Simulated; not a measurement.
# GaP/AlP: short-period superlattices, part 5 of 6

How do the layer thicknesses change the gap of GaP/AlP? The crystals are GaP zinc blende(001) and AlP zinc blende(001), on a common net of side 3.896 Å (+0.0 % and +0.0 % against typed lattice constants near PBE's). Layer spacings come from each crystal relaxed along the normal on that net, and the joins take bond lengths estimated from both crystals. The stacks are then relaxed. The first steps treat the bulk crystals alone.

PBE DFT, plane waves, PAW files (the session's first sound run).

So far, gap on path (eV): step 3 (the bulk crystal and its band edges, crystal GaP zinc blende(001)) 1.57; step 10 (band edges of the superlattice, atomic layers of each crystal 4×4, k-mesh 6×6×2) 1.62; step 13 (band edges of the superlattice, atomic layers of each crystal 6×6, k-mesh 6×6×2) 1.54; step 16 (band edges of the superlattice, atomic layers of each crystal 8×8, k-mesh 6×6×2) 1.47; step 19 (band edges of the superlattice, atomic layers of each crystal 10×10, k-mesh …) 1.41.

## Step 20: Minibands and complex bands along the stacking, atomic layers of each crystal 10×10, k-mesh 6×6×2

This step: PBE DFT, plane waves, PAW files; complex bands by layer matching along the plane's normal.

The whole cell is now the period, so open channels are minibands and Im kz is the decay through the stack.

Input file input.yaml:

```yaml
crystal:
  lattice:
    - [3.8961583643, 0.0, 0.0]
    - [0.0, 3.8961583643, 0.0]
    - [0.0, 0.0, 27.5117854357]
  atoms:
    - { symbol: Ga, position: [0.0, 0.0, -0.0001733779] }
    - { symbol: P, position: [0.5, 0.0, 0.049818006] }
    - { symbol: Ga, position: [0.5, 0.5, 0.0997974107] }
    - { symbol: P, position: [0.0, 0.5, 0.1497838676] }
    - { symbol: Ga, position: [0.0, 0.0, 0.1997708933] }
    - { symbol: P, position: [0.5, 0.0, 0.2497562946] }
    - { symbol: Ga, position: [0.5, 0.5, 0.2997362901] }
    - { symbol: P, position: [0.0, 0.5, 0.3497047137] }
    - { symbol: Ga, position: [0.0, 0.0, 0.3997099895] }
    - { symbol: P, position: [0.5, 0.0, 0.4499163597] }
    - { symbol: Al, position: [0.5, 0.5, 0.4997138826] }
    - { symbol: P, position: [0.0, 0.5, 0.5497086711] }
    - { symbol: Al, position: [0.0, 0.0, 0.5997198578] }
    - { symbol: P, position: [0.5, 0.0, 0.6497406129] }
    - { symbol: Al, position: [0.5, 0.5, 0.6997593118] }
    - { symbol: P, position: [0.0, 0.5, 0.749780022] }
    - { symbol: Al, position: [0.0, 0.0, 0.7998058803] }
    - { symbol: P, position: [0.5, 0.0, 0.8498297624] }
    - { symbol: Al, position: [0.5, 0.5, 0.899828651] }
    - { symbol: P, position: [0.0, 0.5, 0.9496217288] }
kpoints:
  mp_grid: { grid: [6, 6, 2] }
scf:
  occupations: { method: fixed }
  max_iter: 120
hamiltonian:
  xc: pbe
output:
  eigenvalues: true
  transmission:
    leads: [[0, 0]]
    kpoints: [[0.0, 0.0], [0.5, 0.0]]
    e_range: [-1.5, 2.91]
    de: 0.06
```

The run is started by

```bash
> dft run input.yaml --threads 8 --pin off --max-ram 20480MiB --backend cpu --events-out ev --progress --plain --runs-dir out
```

Numbers of over 12 decimals in the logs are rounded to 6 here.

The program printed:

```text
[...]
Crystal: 20 atoms, lattice volume = 417.630 Å³
Basis set: ecut = 420 eV, 8235 PW (Γ)
Bands: 85, of which v1, the nominal top of the filled ones, is band 65 counted from 1 (64 counted from 0)
Symmetry: 8 space group operations
[...]
k-points: 20 of 72
[...]
k-point 19: bands = [... 61 lower, 3.3513, 3.3659, 3.3777, 3.3777, 7.4138, 7.4138, 7.7595, 7.7595, ... 16 higher]
--- Transmission ---
  basis      : 137 plane waves across, 42 finite elements along
  points     : 2, as listed
[...]
crystal 0  : Al5P10Ga5, at the sites [0, 0], period 27.5118 Å: whole cells are its period
[...]
channels       : 0.000000e0 a spin
[...]
slowest decay  : 0.1400 /Å at (0.0000, 0.0000)
[key lines of the parts left out:]
SCF converged after 8 iterations
Free energy (F): -29169.968148 eV
Fermi energy:    5.830181 eV
```

Run time: 48 s. Hardware: 8 threads of Arm Neoverse N1, shared host; peak memory 1.8 GiB; 5.4 min of CPU time.

At the listed wavevectors the last open channel is at -0.06 eV and the next at +1.68 eV on the grid. At +0.72 eV, the grid energy nearest the filling level (the middle of the gap on the SCF mesh), the slowest state at the listed wavevectors decays with κ = 0.14 Å⁻¹, its amplitude falling by e over 7.1 Å.

## Step 21: Relaxing the interfaces, stack GaP 12 / AlP 12, atomic layers of each crystal 12×12

This step: PBE DFT, plane waves, PAW files.

System of this step: GaP (12) / AlP (12). The cell holds 24 atoms: 6 Ga, 12 P and 6 Al. Cell: a = 3.896 Å, b = 3.896 Å, c = 33.014 Å, α = 90.0°, β = 90.0°, γ = 90.0°. Regions: 0: GaP, 12 atoms (6 Ga and 6 P); 1: AlP, 12 atoms (6 Al and 6 P). The structure's axis is c.

The stack is relaxed at a fixed cell, since the spacings at the joins were only estimated. The total length stays as laid.

Input file input.yaml:

```yaml
crystal:
  lattice:
    - [3.8961583643, 0.0, 0.0]
    - [0.0, 3.8961583643, 0.0]
    - [0.0, 0.0, 33.0141497919]
  atoms:
    - { symbol: Ga, position: [0.0, 0.0, 0.0] }
    - { symbol: P, position: [0.5, 0.0, 0.0416525799] }
    - { symbol: Ga, position: [0.5, 0.5, 0.0833051597] }
    - { symbol: P, position: [0.0, 0.5, 0.1249577396] }
    - { symbol: Ga, position: [0.0, 0.0, 0.1666103195] }
    - { symbol: P, position: [0.5, 0.0, 0.2082628994] }
    - { symbol: Ga, position: [0.5, 0.5, 0.2499154792] }
    - { symbol: P, position: [0.0, 0.5, 0.2915680591] }
    - { symbol: Ga, position: [0.0, 0.0, 0.333220639] }
    - { symbol: P, position: [0.5, 0.0, 0.3748732189] }
    - { symbol: Ga, position: [0.5, 0.5, 0.4165257987] }
    - { symbol: P, position: [0.0, 0.5, 0.4581783786] }
    - { symbol: Al, position: [0.0, 0.0, 0.499581975] }
    - { symbol: P, position: [0.5, 0.0, 0.5412628202] }
    - { symbol: Al, position: [0.5, 0.5, 0.5829436654] }
    - { symbol: P, position: [0.0, 0.5, 0.6246245106] }
    - { symbol: Al, position: [0.0, 0.0, 0.6663053558] }
    - { symbol: P, position: [0.5, 0.0, 0.707986201] }
    - { symbol: Al, position: [0.5, 0.5, 0.7496670462] }
    - { symbol: P, position: [0.0, 0.5, 0.7913478914] }
    - { symbol: Al, position: [0.0, 0.0, 0.8330287366] }
    - { symbol: P, position: [0.5, 0.0, 0.8747095818] }
    - { symbol: Al, position: [0.5, 0.5, 0.916390427] }
    - { symbol: P, position: [0.0, 0.5, 0.9580712722] }
kpoints:
  mp_grid: { grid: [6, 6, 2] }
scf:
  occupations: { method: fixed }
  max_iter: 120
hamiltonian:
  xc: pbe
output:
  eigenvalues: false
  forces: true
relax:
  f_tol: 0.02
  max_steps: 40
```

The program printed:

```text
[...]
Crystal: 24 atoms, lattice volume = 501.156 Å³
Basis set: ecut = 420 eV, 9887 PW (Γ), exchange–correlation on 54×54×450 points (8 copies of the dense FFT grid, shifted against one another)
Bands: 102, of which v1, the nominal top of the filled ones, is band 78 counted from 1 (77 counted from 0)
Symmetry: 4 space group operations
[...]
k-points: 32 of 72
[...]
- { symbol: Al, position: [0.5, 0.5, 0.583065] }
    - { symbol: P, position: [0.0, 0.5, 0.624748] }
    - { symbol: Al, position: [0.0, 0.0, 0.666428] }
    - { symbol: P, position: [0.5, 0.0, 0.708111] }
    - { symbol: Al, position: [0.5, 0.5, 0.749795] }
    - { symbol: P, position: [0.0, 0.5, 0.791480] }
    - { symbol: Al, position: [0.0, 0.0, 0.833170] }
    - { symbol: P, position: [0.5, 0.0, 0.874858] }
    - { symbol: Al, position: [0.5, 0.5, 0.916525] }
    - { symbol: P, position: [0.0, 0.5, 0.958021] }
[...]
[key lines of the parts left out:]
SCF converged after 6 iterations
Free energy (F): -35003.964205 eV
Fermi energy:    5.854942 eV
```

Run time: 59 s. Hardware: 8 threads; peak memory 2.5 GiB; 7.6 min of CPU time.

The largest force component on a free atom ends at 0.0037 eV/Å.

## Step 22: Band edges of the superlattice, atomic layers of each crystal 12×12, k-mesh 6×6×2

Another period, with its own band edges.

Input file input.yaml:

```yaml
crystal:
  lattice:
    - [3.8961583643, 0.0, 0.0]
    - [0.0, 3.8961583643, 0.0]
    - [0.0, 0.0, 33.0141497919]
  atoms:
    - { symbol: Ga, position: [0.0, 0.0, -0.0001410019] }
    - { symbol: P, position: [0.5, 0.0, 0.0415196275] }
    - { symbol: Ga, position: [0.5, 0.5, 0.0831697129] }
    - { symbol: P, position: [0.0, 0.5, 0.1248255603] }
    - { symbol: Ga, position: [0.0, 0.0, 0.1664819929] }
    - { symbol: P, position: [0.5, 0.0, 0.2081368582] }
    - { symbol: Ga, position: [0.5, 0.5, 0.2497897562] }
    - { symbol: P, position: [0.0, 0.5, 0.2914416072] }
    - { symbol: Ga, position: [0.0, 0.0, 0.3330890964] }
    - { symbol: P, position: [0.5, 0.0, 0.3747270602] }
    - { symbol: Ga, position: [0.5, 0.5, 0.4163964457] }
    - { symbol: P, position: [0.0, 0.5, 0.4582330483] }
    - { symbol: Al, position: [0.0, 0.0, 0.4997296329] }
    - { symbol: P, position: [0.5, 0.0, 0.5413903664] }
    - { symbol: Al, position: [0.5, 0.5, 0.5830647489] }
    - { symbol: P, position: [0.0, 0.5, 0.6247475601] }
    - { symbol: Al, position: [0.0, 0.0, 0.6664281496] }
    - { symbol: P, position: [0.5, 0.0, 0.7081106303] }
    - { symbol: Al, position: [0.5, 0.5, 0.7497946537] }
    - { symbol: P, position: [0.0, 0.5, 0.7914800866] }
    - { symbol: Al, position: [0.0, 0.0, 0.833170234] }
    - { symbol: P, position: [0.5, 0.0, 0.8748580501] }
    - { symbol: Al, position: [0.5, 0.5, 0.9165251123] }
    - { symbol: P, position: [0.0, 0.5, 0.9580207663] }
kpoints:
  mp_grid: { grid: [6, 6, 2] }
  band_path: { path: [VBM, CBM], npoints: 24 }
scf:
  occupations: { method: fixed }
  max_iter: 120
hamiltonian:
  xc: pbe
output:
  eigenvalues: true
  write_potential: true
  write_density: true
  volumetric_format: npy
```

The program printed:

```text
[...]
Crystal: 24 atoms, lattice volume = 501.156 Å³
Basis set: ecut = 420 eV, 9887 PW (Γ)
Bands: 102, of which v1, the nominal top of the filled ones, is band 78 counted from 1 (77 counted from 0)
Symmetry: 4 space group operations
[...]
k-points: 32 of 72
[...]
--- Band table (eV; the first three rows and the last of 32) ---
  k-point 0: bands = [... 74 lower, 5.5154, 5.7960, 5.8548, 5.8549, 7.2200, 7.4418, 7.6636, 7.7419, ... 20 higher]
  k-point 1: bands = [... 74 lower, 5.5786, 5.7003, 5.8456, 5.8458, 7.2212, 7.4452, 7.6650, 7.6652, ... 20 higher]
  k-point 2: bands = [... 74 lower, 5.4861, 5.4902, 5.5271, 5.7690, 7.7161, 7.9151, 8.0221, 8.3020, ... 20 higher]
  k-point 31: bands = [... 74 lower, 3.3877, 3.3877, 3.3973, 3.4047, 7.3349, 7.3669, 7.6828, 7.6892, ... 20 higher]
[key lines of the parts left out:]
SCF converged after 8 iterations
Free energy (F): -35003.964260 eV
Fermi energy:    5.854912 eV
```

Elapsed: 8.2 min, on 8 threads; peak memory 3.6 GiB; 65 min of CPU time.

The searched edges give 1.37 eV, as on the mesh.

Between step 7 and this run (24 atoms and atomic layers of each crystal 12×12) the value for the gap on path moves from 1.63 eV to 1.37 eV.

## Step 23: Minibands and complex bands along the stacking, atomic layers of each crystal 12×12, k-mesh 6×6×2

This step: PBE DFT, plane waves, PAW files; complex bands by layer matching along the plane's normal.

The whole cell is now the period, so open channels are minibands and Im kz is the decay through the stack.

Edit input.yaml of step 22 so:

```diff
@@ -32,3 +32,2 @@
   mp_grid: { grid: [6, 6, 2] }
-  band_path: { path: [VBM, CBM], npoints: 24 }
 scf:
@@ -40,4 +39,6 @@
   eigenvalues: true
-  write_potential: true
-  write_density: true
-  volumetric_format: npy
+  transmission:
+    leads: [[0, 0]]
+    kpoints: [[0.0, 0.0], [0.5, 0.0]]
+    e_range: [-1.5, 2.87]
+    de: 0.06
```

The program printed:

```text
[...]
Crystal: 24 atoms, lattice volume = 501.156 Å³
Basis set: ecut = 420 eV, 9887 PW (Γ)
Bands: 102, of which v1, the nominal top of the filled ones, is band 78 counted from 1 (77 counted from 0)
Symmetry: 4 space group operations
[...]
k-points: 32 of 72
[...]
k-point 2: bands = [... 74 lower, 5.4861, 5.4902, 5.5271, 5.7690, 7.7161, 7.9151, 8.0221, 8.3020, ... 20 higher]
  k-point 31: bands = [... 74 lower, 3.3877, 3.3877, 3.3973, 3.4047, 7.3349, 7.3669, 7.6828, 7.6892, ... 20 higher]
--- Transmission ---
  basis      : 137 plane waves across, 51 finite elements along
  points     : 2, as listed
[...]
channels       : 0.000000e0 a spin
[...]
slowest decay  : 0.1382 /Å at (0.0000, 0.0000)
[key lines of the parts left out:]
SCF converged after 8 iterations
Free energy (F): -35003.964260 eV
Fermi energy:    5.854912 eV
```

Run time: 88 s. Hardware: 8 threads; peak memory 2.7 GiB; 11 min of CPU time.

At the listed wavevectors the last open channel is at -0.06 eV and the next at +1.86 eV on the grid, wider than the gap, since narrow bands can fall between grid energies. At +0.66 eV, the grid energy nearest the filling level (the middle of the gap on the SCF mesh), the slowest state at the listed wavevectors decays with κ = 0.138 Å⁻¹, its amplitude falling by e over 7.2 Å.

## Step 24: Relaxation, stack GaP 16 / AlP 16, atomic layers of each crystal 16×16

This step: PBE DFT, plane waves, PAW files.

System of this step: GaP (16) / AlP (16). The cell holds 32 atoms: 8 Ga, 16 P and 8 Al. Its edges and angles: a = 3.896 Å, b = 3.896 Å, c = 44.019 Å, α = 90.0°, β = 90.0°, γ = 90.0°. Regions: 0: GaP, 16 atoms (8 Ga and 8 P); 1: AlP, 16 atoms (8 Al and 8 P). The structure's axis is c.

The stack is relaxed at a fixed cell, since the spacings at the joins were only estimated. The total length stays as laid.

Input file input.yaml:

```yaml
crystal:
  lattice:
    - [3.8961583643, 0.0, 0.0]
    - [0.0, 3.8961583643, 0.0]
    - [0.0, 0.0, 44.0188785042]
  atoms:
    - { symbol: Ga, position: [0.0, 0.0, 0.0] }
    - { symbol: P, position: [0.5, 0.0, 0.0312394263] }
    - { symbol: Ga, position: [0.5, 0.5, 0.0624788526] }
    - { symbol: P, position: [0.0, 0.5, 0.0937182789] }
    - { symbol: Ga, position: [0.0, 0.0, 0.1249577052] }
    - { symbol: P, position: [0.5, 0.0, 0.1561971315] }
    - { symbol: Ga, position: [0.5, 0.5, 0.1874365578] }
    - { symbol: P, position: [0.0, 0.5, 0.2186759842] }
    - { symbol: Ga, position: [0.0, 0.0, 0.2499154105] }
    - { symbol: P, position: [0.5, 0.0, 0.2811548368] }
    - { symbol: Ga, position: [0.5, 0.5, 0.3123942631] }
    - { symbol: P, position: [0.0, 0.5, 0.3436336894] }
    - { symbol: Ga, position: [0.0, 0.0, 0.3748731157] }
    - { symbol: P, position: [0.5, 0.0, 0.406112542] }
    - { symbol: Ga, position: [0.5, 0.5, 0.4373519683] }
    - { symbol: P, position: [0.0, 0.5, 0.4685913946] }
    - { symbol: Al, position: [0.0, 0.0, 0.4996440834] }
    - { symbol: P, position: [0.5, 0.0, 0.5309047087] }
    - { symbol: Al, position: [0.5, 0.5, 0.562165334] }
    - { symbol: P, position: [0.0, 0.5, 0.5934259593] }
    - { symbol: Al, position: [0.0, 0.0, 0.6246865846] }
    - { symbol: P, position: [0.5, 0.0, 0.6559472099] }
    - { symbol: Al, position: [0.5, 0.5, 0.6872078352] }
    - { symbol: P, position: [0.0, 0.5, 0.7184684605] }
    - { symbol: Al, position: [0.0, 0.0, 0.7497290858] }
    - { symbol: P, position: [0.5, 0.0, 0.7809897111] }
    - { symbol: Al, position: [0.5, 0.5, 0.8122503363] }
    - { symbol: P, position: [0.0, 0.5, 0.8435109616] }
    - { symbol: Al, position: [0.0, 0.0, 0.8747715869] }
    - { symbol: P, position: [0.5, 0.0, 0.9060322122] }
    - { symbol: Al, position: [0.5, 0.5, 0.9372928375] }
    - { symbol: P, position: [0.0, 0.5, 0.9685534628] }
kpoints:
  mp_grid: { grid: [6, 6, 2] }
scf:
  occupations: { method: fixed }
  max_iter: 120
hamiltonian:
  xc: pbe
output:
  eigenvalues: false
  forces: true
relax:
  f_tol: 0.02
  max_steps: 40
```

The program printed:

```text
[...]
Crystal: 32 atoms, lattice volume = 668.209 Å³
Basis set: ecut = 420 eV, 13211 PW (Γ), exchange–correlation on 54×54×600 points (8 copies of the dense FFT grid, shifted against one another)
Bands: 136, of which v1, the nominal top of the filled ones, is band 104 counted from 1 (103 counted from 0)
Symmetry: 4 space group operations
[...]
k-points: 32 of 72
[...]
- { symbol: Al, position: [0.5, 0.5, 0.687287] }
[...]
- { symbol: Al, position: [0.0, 0.0, 0.749812] }
    - { symbol: P, position: [0.5, 0.0, 0.781076] }
    - { symbol: Al, position: [0.5, 0.5, 0.812342] }
    - { symbol: P, position: [0.0, 0.5, 0.843607] }
    - { symbol: Al, position: [0.0, 0.0, 0.874877] }
    - { symbol: P, position: [0.5, 0.0, 0.906144] }
    - { symbol: Al, position: [0.5, 0.5, 0.937396] }
    - { symbol: P, position: [0.0, 0.5, 0.968519] }
[...]
[key lines of the parts left out:]
SCF converged after 6 iterations
Free energy (F): -46671.956425 eV
Fermi energy:    5.892826 eV
```

Run time: 1.9 min. Hardware: 8 threads; peak memory 4.1 GiB; 15 min of CPU time.

The largest force component on a free atom ends at 0.0037 eV/Å.

## Step 25: Band edges of the superlattice, atomic layers of each crystal 16×16, k-mesh 6×6×2

Another period, with its own band edges.

Input file input.yaml:

```yaml
crystal:
  lattice:
    - [3.8961583643, 0.0, 0.0]
    - [0.0, 3.8961583643, 0.0]
    - [0.0, 0.0, 44.0188785042]
  atoms:
    - { symbol: Ga, position: [0.0, 0.0, -0.0001013358] }
    - { symbol: P, position: [0.5, 0.0, 0.0311453604] }
    - { symbol: Ga, position: [0.5, 0.5, 0.0623844264] }
    - { symbol: P, position: [0.0, 0.5, 0.0936275827] }
    - { symbol: Ga, position: [0.0, 0.0, 0.1248714646] }
    - { symbol: P, position: [0.5, 0.0, 0.1561136294] }
    - { symbol: Ga, position: [0.5, 0.5, 0.1873547988] }
    - { symbol: P, position: [0.0, 0.5, 0.2185946424] }
    - { symbol: Ga, position: [0.0, 0.0, 0.2498332993] }
    - { symbol: P, position: [0.5, 0.0, 0.2810714662] }
    - { symbol: Ga, position: [0.5, 0.5, 0.3123081721] }
    - { symbol: P, position: [0.0, 0.5, 0.3435446793] }
    - { symbol: Ga, position: [0.0, 0.0, 0.374777984] }
    - { symbol: P, position: [0.5, 0.0, 0.4060043771] }
    - { symbol: Ga, position: [0.5, 0.5, 0.4372542623] }
    - { symbol: P, position: [0.0, 0.5, 0.4686297011] }
    - { symbol: Al, position: [0.0, 0.0, 0.4997500809] }
    - { symbol: P, position: [0.5, 0.0, 0.5309933726] }
    - { symbol: Al, position: [0.5, 0.5, 0.5622472944] }
    - { symbol: P, position: [0.0, 0.5, 0.5935072024] }
    - { symbol: Al, position: [0.0, 0.0, 0.6247656347] }
    - { symbol: P, position: [0.5, 0.0, 0.6560257588] }
    - { symbol: Al, position: [0.5, 0.5, 0.6872865177] }
    - { symbol: P, position: [0.0, 0.5, 0.718548902] }
    - { symbol: Al, position: [0.0, 0.0, 0.7498122079] }
    - { symbol: P, position: [0.5, 0.0, 0.7810762073] }
    - { symbol: Al, position: [0.5, 0.5, 0.8123415815] }
    - { symbol: P, position: [0.0, 0.5, 0.8436074904] }
    - { symbol: Al, position: [0.0, 0.0, 0.8748765612] }
    - { symbol: P, position: [0.5, 0.0, 0.906144066] }
    - { symbol: Al, position: [0.5, 0.5, 0.9373955587] }
    - { symbol: P, position: [0.0, 0.5, 0.96851858] }
kpoints:
  mp_grid: { grid: [6, 6, 2] }
  band_path: { path: [VBM, CBM], npoints: 24 }
scf:
  occupations: { method: fixed }
  max_iter: 120
hamiltonian:
  xc: pbe
output:
  eigenvalues: true
  write_potential: true
  write_density: true
  volumetric_format: npy
```

The program printed:

```text
[...]
Crystal: 32 atoms, lattice volume = 668.209 Å³
Basis set: ecut = 420 eV, 13211 PW (Γ)
Bands: 136, of which v1, the nominal top of the filled ones, is band 104 counted from 1 (103 counted from 0)
Symmetry: 4 space group operations
[...]
k-points: 32 of 72
[...]
--- Band table (eV; the first three rows and the last of 32) ---
  k-point 0: bands = [... 100 lower, 5.6531, 5.8258, 5.8927, 5.8928, 7.1917, 7.3487, 7.5636, 7.6582, ... 28 higher]
  k-point 1: bands = [... 100 lower, 5.6659, 5.7925, 5.8913, 5.8913, 7.1924, 7.3463, 7.5629, 7.6556, ... 28 higher]
  k-point 2: bands = [... 100 lower, 5.5232, 5.5345, 5.6028, 5.8018, 7.6937, 7.8313, 7.9722, 8.1047, ... 28 higher]
  k-point 31: bands = [... 100 lower, 3.4176, 3.4177, 3.4231, 3.4273, 7.2709, 7.2902, 7.5725, 7.5944, ... 28 higher]
[key lines of the parts left out:]
SCF converged after 8 iterations
Free energy (F): -46671.956507 eV
Fermi energy:    5.892757 eV
```

It took 16 min on 8 threads; peak memory 6.1 GiB; 2.1 h of CPU time.

The searched edges give 1.30 eV, as on the mesh.

For the gap on path, step 7 gave 1.63 eV; this run, with 32 atoms and atomic layers of each crystal 16×16, gives 1.30 eV.

(Continued in part 6 of 6.)

[Logs are printed without paths, hosts, clocks, repeated set-up lines and the standing remarks that a program may print on its own settings, such as how far it seeks lower states.]

[Hosts, paths, dates, database ids (printed as entryN), source tags and the programs' standing remarks are cut or masked in the printed files.]
